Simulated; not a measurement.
# SnSe2 (1T monolayer): the gap up the ladder of methods

Aim: the gap of SnSe2 (1T monolayer) at several levels of theory on one structure, with the time that each takes.

Calculated with an electronic-structure code; density functionals, hybrids and G0W0, plane waves, PAW.

## Step 1: The starting structure

The cell holds 3 atoms: 1 Sn and 2 Se. Cell: a = 3.869 Å, b = 3.869 Å, c = 29.600 Å, α = 90.0°, β = 90.0°, γ = 120.0°. Vacuum lies along c.

The structure was relaxed with PBE. The runs that relaxed it are not among those shown. The Coulomb interaction is cut off across the vacuum.

## Step 2: PBE on the 6×6×1 mesh

The cheap functional maps the bands first; the places of the edges decide which points the dearer methods must see.

This step: DFT, PBE, plane waves, PAW; PAW set soft_1.

File input.yaml:

```yaml
crystal:
  lattice:
    - [3.8693422625, 0.0, 0.0]
    - [-1.9346711312, 3.3509486952, 0.0]
    - [0.0, 0.0, 29.6]
  atoms:
    - { symbol: Sn, position: [0.0, 0.0, 0.5] }
    - { symbol: Se, position: [0.3333333333, 0.6666666667, 0.553855976] }
    - { symbol: Se, position: [0.6666666667, 0.3333333333, 0.446144024] }
  periodic: [true, true, false]
kpoints:
  mp_grid: { grid: [6, 6, 1] }
  band_path:
    path:
      - [0, 0, 0]
      - [0.5, 0, 0]
      - [0.3333333333333, 0.3333333333333, 0]
      - [0, 0, 0]
    npoints: 10
hamiltonian:
  xc: pbe
  pseudopotentials: { kind: paw, paw: { folder: soft_1 } }
scf:
  occupations: { method: fermi_dirac, width: 0.02 }
  n_extra_bands: 5
output:
  eigenvalues: true
  write_density: true
  write_potential: true
  elf: true
  volumetric_format: npy
```

On the command line:

```bash
> dft run input.yaml --threads 4 --pin off --max-ram 17510MiB --backend cpu --events-out ev --progress --plain --runs-dir out
```

Numbers of over 12 decimals in the logs are rounded to 6 here.

Output:

```text
scf.n_extra_bands = 5 over 23 filled bands (N_el = 46.0): the run solves 28 bands
Engine: dft, aarch64-unknown-linux-gnu
Pseudopotentials: kind: paw
Pseudopotential: Sn, paw, valence charge 14, recommended cutoff 420 eV (normal), soft_1/Sn.paw
Pseudopotential: Se, paw, valence charge 16, recommended cutoff 420 eV (normal), soft_1/Se.paw
Functional definition: PBE
  parameter kappa = 0.804
  parameter beta = 0.066725
  exchange = pbe_x(kappa = kappa, mu = beta*pi^2/3)
  correlation = pbe_c(beta = beta)
Crystal: 3 atoms, lattice volume = 383.793 Å³
Basis set: ecut = 420 eV, 7587 PW (Γ)
Bands: 28, of which v1, the nominal top of the filled ones, is band 23 counted from 1 (22 counted from 0)
Symmetry: 12 space group operations
Space group: P-3m1 (ITA 164), of the structure as read, at distance tolerance 7.3e-5 Å
k-points: 7 of 36
Non-local potential: Sn, projectors of the file, l = 0: 2, l = 1: 2, l = 2: 2, l = 3: 1
Non-local potential: Se, projectors of the file, l = 0: 2, l = 1: 2, l = 2: 3, l = 3: 1
PAW form: soft (Blöchl's): semilocal exchange-correlation on the pseudo side does not see the compensation charge
PAW one-centre angular grid: Sn, 590 points (default); XC on 64 Gauss nodes
PAW one-centre angular grid: Se, 590 points (default); XC on 64 Gauss nodes
Initial density: superposition of atomic densities (neutral atoms: chi_scale 0, normalization atom)
Initial wavefunctions: pseudopotential atomic-orbital guess
Functional: x = pbe(κ = 0.804, μ = 0.219515), c = pbe(β = 0.066725)
iter 1 solved again at ethr=2.33e-3 eV; its pass at ethr=3.10e-3 eV (dr2=1.07e0 eV) is discarded
SCF iter   1: F=—  HF=-16963.759341 eV  |F-HF|=—  |Δ(HF+E_count)|=         —  Δρ=1.35e-2  dr2=1.07e0  ethr=2.33e-3  ⟨swp⟩=1.4  Hψ=1496  notcnv=0
preconditioner: auto → Resta (q_TF=auto, 1.916 Å⁻¹)  ε∞=1.4  [insulator: Δε(μ)=1.104 eV  Ē_g=15.492 eV  σ=0.020 eV  W_gap=1.00  n_scr=36 (ndim 8)  ℏωp=9.7 eV  f_vac=0.764  D(μ)=0.00/eV (n_scr^D=0)  ε∞_Penn≈1.4  vacuum switching on, ρ_ref=1.7e-2 e/Å³]
SCF iter   2: F=—  HF=-16963.494315 eV  |F-HF|=—  |Δ(HF+E_count)|=   2.65e-1  Δρ=5.86e-3  dr2=1.60e-1  ethr=2.32e-3  ⟨swp⟩=4.0  Hψ=377  notcnv=0
SCF iter   3: F=—  HF=-16963.474900 eV  |F-HF|=—  |Δ(HF+E_count)|=   1.94e-2  Δρ=3.12e-3  dr2=3.77e-2  ethr=3.48e-4  ⟨swp⟩=3.6  Hψ=413  notcnv=0  defer=6
SCF iter   4: F=—  HF=-16963.472008 eV  |F-HF|=—  |Δ(HF+E_count)|=   2.89e-3  Δρ=9.05e-4  dr2=2.53e-3  ethr=8.20e-5  ⟨swp⟩=3.0  Hψ=313  notcnv=0  defer=6
SCF iter   5: F=—  HF=-16963.472253 eV  |F-HF|=—  |Δ(HF+E_count)|=   2.45e-4  Δρ=1.44e-4  dr2=8.96e-5  ethr=5.50e-6  ⟨swp⟩=2.6  Hψ=311  notcnv=0  defer=6
SCF iter   6: F=—  HF=-16963.472254 eV  |F-HF|=—  |Δ(HF+E_count)|=   1.55e-6  Δρ=4.50e-5  dr2=6.68e-6  ethr=1.95e-7  ⟨swp⟩=3.3  Hψ=363  notcnv=0  defer=6
SCF iter   7: F=—  HF=-16963.472258 eV  |F-HF|=—  |Δ(HF+E_count)|=   3.86e-6  Δρ=1.30e-5  dr2=3.15e-7  ethr=1.45e-8  ⟨swp⟩=3.1  Hψ=323  notcnv=0  defer=6
SCF iter   8: F=-16963.472259 eV  HF=-16963.472259 eV  |F-HF|=3.70e-9  |Δ(HF+E_count)|=   3.60e-7  Δρ=1.39e-6  dr2=1.28e-8  ethr=2.17e-10  ⟨swp⟩=12.1  Hψ=740  notcnv=0
SCF 1 converged in 8 iterations: F = -16963.472259 eV  dr2 = 1.28e-8
[...]
NSCF: frozen V_eff on 31 k-points
WARN: The output density's exchange-correlation potential varies sharply where the density is thin. Do not read a vacuum level from v_tot or v_xc, or from such a field of the output density. On a cell that repeats whose density bears no net charge and no dipole along the vacuum's axis use v_es (v_loc + v_h of the components); under efield.dipole_correction with no amplitude use v_es + v_field, which holds any externa [...]
SCF converged after 8 iterations
Free energy (F): -16963.472259 eV
Harris-Foulkes:  -16963.472259 eV  (|F-HF|=3.70e-9)
Internal energy: -16963.472259 eV  (E = F + TS)
E sigma→0 (E₀):  -16963.472259 eV
Fermi energy:    -5.647700 eV
--- Per-component energies (eV) ---
  E_band       = -1499.407380
  E_kinetic    = 388.375711
  E_local      = -91698.686956  (includes V_loc(G=0)·N_el)
  E_nonlocal   = -563.659934
  E_hartree    = 45668.502128
  E_xc         = -294.643927
  E_vxc        = -259.219188  (∫ρ·V_xc dr)
  E_paw        = -8631.812991  (= ΣΔE_a)
  E_vpaw       = -703.239772  (= ΣTr[D̂ρ^β])
  E_aug_tail   = -0.000464  (compensation charges beyond the density's cutoff)
  E_ewald      = 38168.454174
  E_smearing   = -0.000000  (= −TS)
  E_closure    = -0.000000  (closes the sum)
  Σ components = -16963.472259   (vs F -16963.472259, Δ=0.00e0)
--- Band table (eV; the first three rows and the last of 7) ---
  k-point 0: bands = [... 19 lower, -6.5087, -6.5087, -6.1288, -6.1288, -4.5443, -2.9964, -1.4759, -1.4759, ... 1 higher]
  k-point 1: bands = [... 19 lower, -7.2331, -7.1499, -6.9102, -6.0536, -3.8870, -2.2294, -1.1711 (-1.1711°), -0.9487, ... 1 higher]
  k-point 2: bands = [... 19 lower, -8.1856, -7.9027, -6.7108, -6.2434, -4.7568, -1.8890, -0.6100, -0.3855, ... 1 higher]
  k-point 6: bands = [... 19 lower, -9.5527, -9.1768, -6.8237, -6.8237, -4.2366, -0.7720, -0.7720, 0.4898, ... 1 higher]
  ° read free of the cell's end (the report's vacuum.weakly_bound_levels)
```

The job ended after 3.4 s (4 threads of Arm Neoverse V1, shared host; peak memory 0.67 GiB; 13 s of CPU time).

Reading the cycles: dr2 is the Hartree energy of the density residual (eV), the measure of convergence; HF is the Harris–Foulkes estimate of the energy, which meets the free energy F at convergence.

This step gave:

```yaml
filled_bands: 23
gap: 0.7903 eV
valence_top_at: k = (0.150, 0.000, 0.000)
conduction_bottom_at: M
least_direct_gap: 1.102 eV
cell_height: 29.60 Å
thickness_between_outer_atoms: 3.188 Å
ionisation_potential_top_face: 6.046 eV
electron_affinity_top_face: 5.256 eV
```

The gap is indirect, with the least direct gap 0.31 eV higher.

## Step 3: PBE+SOC on the 9×9×1 mesh

Spin-orbit coupling can split or shift the edges; a non-collinear run measures by how much.

This step: DFT, PBE with spin-orbit coupling, plane waves, PAW; PAW set soft_1.

input.yaml, as its differences from that of step 2:

```diff
@@ -11,3 +11,3 @@
 kpoints:
-  mp_grid: { grid: [6, 6, 1] }
+  mp_grid: { grid: [9, 9, 1] }
   band_path:
@@ -21,11 +21,10 @@
   xc: pbe
-  pseudopotentials: { kind: paw, paw: { folder: soft_1 } }
+  pseudopotentials: { kind: paw_fr, paw: { folder: soft_1 } }
 scf:
   occupations: { method: fermi_dirac, width: 0.02 }
-  n_extra_bands: 5
+  n_extra_bands: 10
+magnetization:
+  noncollinear: true
+  spin_orbit: true
 output:
   eigenvalues: true
-  write_density: true
-  write_potential: true
-  elf: true
-  volumetric_format: npy
```

Output:

```text
[...]
non-collinear run that drives no moment, with spin-orbit: no starting moment large enough to seed its density (crystal.atoms[].spin), no starting occupations that ask for one, no magnetisation constraint and no magnetic field, so the semilocal B_xc is pinned to zero
Crystal: 3 atoms, lattice volume = 383.793 Å³
Basis set: ecut = 420 eV, 7587 PW (Γ)
Bands: 56, of which v1, the nominal top of the filled ones, is band 46 counted from 1 (45 counted from 0)
Symmetry: 12 space group operations + 12 with time reversal
[...]
k-points: 12 of 81
Projection manifold: j_resolved (fully-relativistic pseudo-atomic orbitals)
[...]
SCF iter   1: F=—  HF=-16966.231976 eV  |F-HF|=—  |Δ(HF+E_count)|=         —  Δρ=1.34e-2  dr2=1.04e0  dr2_m=0.00e0 (ungated)  ethr=2.27e-3  |M|=0.00e0 ∫|m|=0.00e0 μB  |m|>n=0.0e0 m-floor=0.0e0 τ_xc=0.0e0  β_m=0.30  ⟨swp⟩=1.1  Hψ=2675  notcnv=0
[...]
Magnetization: |M| = 0.0000 μB,  M = (+0.0000, +0.0000, +0.0000) μB
Absolute magnetization: 0.0000 μB (∫|m|)
  site 0: m = (+0.0000, +0.0000, +0.0000) μB, |m| = 0.0000 μB  (R = 1.13 Å)
  site 1: m = (+0.0000, +0.0000, +0.0000) μB, |m| = 0.0000 μB  (R = 1.13 Å)
  site 2: m = (+0.0000, +0.0000, +0.0000) μB, |m| = 0.0000 μB  (R = 1.13 Å)
Free energy (F): -16965.955794 eV
[...]
Internal energy: -16965.955794 eV  (E = F + TS)
E sigma→0 (E₀):  -16965.955794 eV
Fermi energy:    -5.603901 eV
[...]
--- Band table (eV; the first three rows and the last of 12) ---
  k-point 0: bands = [... 42 lower, -6.2793, -6.2793, -5.9997, -5.9997, -4.5315, -4.5315, -3.0400, -3.0400, ... 6 higher]
  k-point 1: bands = [... 42 lower, -6.6423, -6.6423, -6.0358, -6.0358, -4.0000, -4.0000, -2.4454, -2.4454, ... 6 higher]
  k-point 2: bands = [... 42 lower, -6.8499, -6.8499, -6.0930, -6.0930, -4.0797, -4.0797, -2.0998, -2.0998, ... 6 higher]
  k-point 11: bands = [... 42 lower, -6.8637, -6.8637, -6.7911, -6.7911, -4.2350, -4.2350, -0.8770, -0.8770, ... 6 higher]
  ° read free of the cell's end (the report's vacuum.weakly_bound_levels)
[key lines of the parts left out:]
SCF converged after 8 iterations
```

Elapsed: 43 s, on 4 threads; peak memory 1.6 GiB.

This step gave:

```yaml
filled_bands: 46
gap: 0.7576 eV
valence_top_at: Γ
conduction_bottom_at: M
least_direct_gap: 1.085 eV
cell_height: 29.60 Å
thickness_between_outer_atoms: 3.188 Å
ionisation_potential_top_face: 6.000 eV
electron_affinity_top_face: 5.242 eV
```

The gap stands −0.03 eV against PBE, and the valence top moves to Γ.

## Step 4: r2SCAN on the 9×9×1 mesh

r2SCAN sits between gradient functionals and hybrids in what it does to gaps, at little more than semilocal cost.

This step: DFT, r2SCAN, plane waves, PAW; PAW set soft_1.

input.yaml, the sections that differ from step 3:

```yaml
kpoints:
  mp_grid: { grid: [9, 9, 1] }
  band_path:
    path:
      - [0.0, 0.0, 0.0]
      - [0.5, 0.0, 0.0]
      - [0.3333333333, 0.3333333333, 0.0]
      - [0.15, 0.0, 0.0]
    npoints: 1
hamiltonian:
  xc: r2scan
  pseudopotentials: { kind: paw, paw: { folder: soft_1 } }
scf:
  occupations: { method: fixed }
  n_extra_bands: 5
# crystal, output: as in step 3
# magnetization: removed
```

Output:

```text
[...]
Crystal: 3 atoms, lattice volume = 383.793 Å³
Basis set: ecut = 500 eV, 9677 PW (Γ), exchange–correlation on 120×120×864 points (64 copies of the dense FFT grid, shifted against one another)
Bands: 28, of which v1, the nominal top of the filled ones, is band 23 counted from 1 (22 counted from 0)
Symmetry: 12 space group operations
[...]
k-points: 12 of 81
[...]
k-point 1: bands = [... 19 lower, -7.3726, -7.2240, -7.0090, -6.3801, -3.9875, -2.2049, -1.4394 (-1.4394°), -1.1263, ... 1 higher]
  k-point 2: bands = [... 19 lower, -8.0072, -7.8041, -7.1872, -6.4352, -4.1038, -1.8548, -0.5850 (-0.5850°), -0.4937, ... 1 higher]
  k-point 11: bands = [... 19 lower, -9.9453, -9.5811, -7.1646, -7.1646, -4.2737, -0.5760, -0.5760, 0.6921, ... 1 higher]
  ° read free of the cell's end (the report's vacuum.weakly_bound_levels)
[key lines of the parts left out:]
SCF converged after 8 iterations
Free energy (F): -16996.190872 eV
Fermi energy:    -6.380063 eV
```

Elapsed: 7 s, on 4 threads; peak memory 1.4 GiB; 26 s of CPU time.

Numbers from this step:

| Quantity | Value |
| --- | --- |
| gap | 1.069 eV |
| valence top at | k = (0.150, 0.000, 0.000) |
| conduction bottom at | M |
| least direct gap | 1.384 eV |
| ionisation potential (top face) | 6.380 eV |
| electron affinity (top face) | 5.311 eV |

The gap stands +0.28 eV against PBE.

## Step 5: HSE06 on the 3×3×1 mesh

The screened hybrid is the usual rung above semilocal functionals: a quarter of exact exchange, cut off beyond a few ångström.

This step: DFT, HSE06, plane waves, PAW; PAW set soft_1.

input.yaml, as its differences from that of step 4:

```diff
@@ -11,3 +11,3 @@
 kpoints:
-  mp_grid: { grid: [9, 9, 1] }
+  mp_grid: { grid: [3, 3, 1] }
   band_path:
@@ -20,3 +20,3 @@
 hamiltonian:
-  xc: r2scan
+  xc: hse06
   pseudopotentials: { kind: paw, paw: { folder: soft_1 } }
@@ -25,2 +25,3 @@
   n_extra_bands: 5
+  convergence: { dr2_threshold: 1.0e-10 }
 output:
```

Output:

```text
[...]
exact exchange: scf.exx.singularity resolves to wigner_seitz, which cuts the screened interaction at the faces of the exchange supercell's Wigner-Seitz cell, so that each pair interacts once, at the shortest of its separations (the periodic images that this leaves out come, for a point-like exchange hole, to about 0.001 eV on a filled level). The cut falls within the interaction's reach, and what an exchange supercel [...]
[...]
Internal energy: -16970.199237 eV  (E = F + TS)
E sigma→0 (E₀):  -16970.199237 eV
Fermi energy:    -6.634824 eV
[...]
--- Band table (eV) ---
  k-point 0: bands = [... 19 lower, -7.0810, -7.0810, -6.6348, -6.6348, -4.2529, -2.6364, -1.0669, -1.0669, ... 1 higher]
  k-point 1: bands = [... 19 lower, -8.8723, -8.5992, -7.2731, -6.7485, -4.5354, -1.4940, -0.2405, 0.1198, ... 1 higher]
  k-point 2: bands = [... 19 lower, -10.3568, -9.9634, -7.3740, -7.3740, -3.9751, -0.3316, -0.3316, 1.0539, ... 1 higher]
  the weakly bound empty levels are not read free of the cell's end (exact_exchange)
[key lines of the parts left out:]
Free energy (F): -16970.199237 eV
```

The job ended after 42 s (4 threads; peak memory 2.3 GiB; 2.5 min of CPU time).

Numbers from this step:

```
gap                             : 1.460 eV
valence top at                  : k = (0.150, 0.000, 0.000)
conduction bottom at            : M
least direct gap                : 1.798 eV
ionisation potential (top face) : 6.539 eV
electron affinity (top face)    : 5.079 eV
```

The gap stands +0.67 eV against PBE.

## Step 6: PBE0 on the 3×3×1 mesh

PBE0 keeps its quarter of exact exchange at all distances, which suits crystals with ε∞ near 4 best.

This step: DFT, PBE0, plane waves, PAW; PAW set soft_1.

input.yaml, as its differences from that of step 5:

```diff
@@ -20,3 +20,3 @@
 hamiltonian:
-  xc: hse06
+  xc: pbe0
   pseudopotentials: { kind: paw, paw: { folder: soft_1 } }
@@ -25,4 +25,7 @@
   n_extra_bands: 5
-  convergence: { dr2_threshold: 1.0e-10 }
 output:
   eigenvalues: true
+  write_density: true
+  write_potential: true
+  elf: true
+  volumetric_format: npy
```

Output:

```text
[...]
Crystal: 3 atoms, lattice volume = 383.793 Å³
Basis set: ecut = 420 eV, 7587 PW (Γ)
Bands: 28, of which v1, the nominal top of the filled ones, is band 23 counted from 1 (22 counted from 0)
Symmetry: 12 space group operations
[...]
k-points: 3 of 9
[...]
SCF iter   6: F=-16963.079762 eV  HF=-16963.079750 eV  |F-HF|=1.22e-5  |Δ(HF+E_count)|=   8.87e-5  Δρ=7.79e-5  dr2=1.43e-5  ethr=1.18e-6  ⟨swp⟩=3.7  Hψ=205  notcnv=0  defer=1
[...]
Internal energy: -16969.320987 eV  (E = F + TS)
E sigma→0 (E₀):  -16969.320987 eV
Fermi energy:    -6.996395 eV
[...]
--- Band table (eV) ---
  k-point 0: bands = [... 19 lower, -7.4561, -7.4561, -6.9964, -6.9964, -3.9157, -2.2860, -0.6999, -0.6999, ... 1 higher]
  k-point 1: bands = [... 19 lower, -9.2589, -8.9864, -7.6426, -7.1120, -4.1891, -1.1406, 0.1150, 0.4946, ... 1 higher]
  k-point 2: bands = [... 19 lower, -10.7585, -10.3613, -7.7407, -7.7407, -3.6197, 0.0320, 0.0320, 1.4330, ... 1 higher]
  the weakly bound empty levels are not read free of the cell's end (exact_exchange)
[key lines of the parts left out:]
Free energy (F): -16969.320987 eV
```

The job ended after 43 s (4 threads; peak memory 2.3 GiB).

Numbers from this step:

```yaml
gap: 2.134 eV
valence_top_at: k = (0.150, 0.000, 0.000)
conduction_bottom_at: M
least_direct_gap: 2.522 eV
ionisation_potential_top_face: 6.881 eV
electron_affinity_top_face: 4.747 eV
```

The gap stands +1.34 eV against PBE.

[end of part 1 of 2]

[Paths, hosts, dates, memory and timing lines, banners, echoed tables and standing remarks are left out of the program output.]

[Logs are printed without paths, hosts, clocks, repeated set-up lines and the standing remarks that a program may print on its own settings, such as how far it seeks lower states.]

[Runs of the session that timed out or met a known fault of the program may be left out.]

[Cells called generated may have been cut or substituted from an entry of the Crystallography Open Database or the Materials Project.]

[Hosts, paths, dates, database ids (printed as entryN), source tags and the programs' standing remarks are cut or masked in the printed files.]
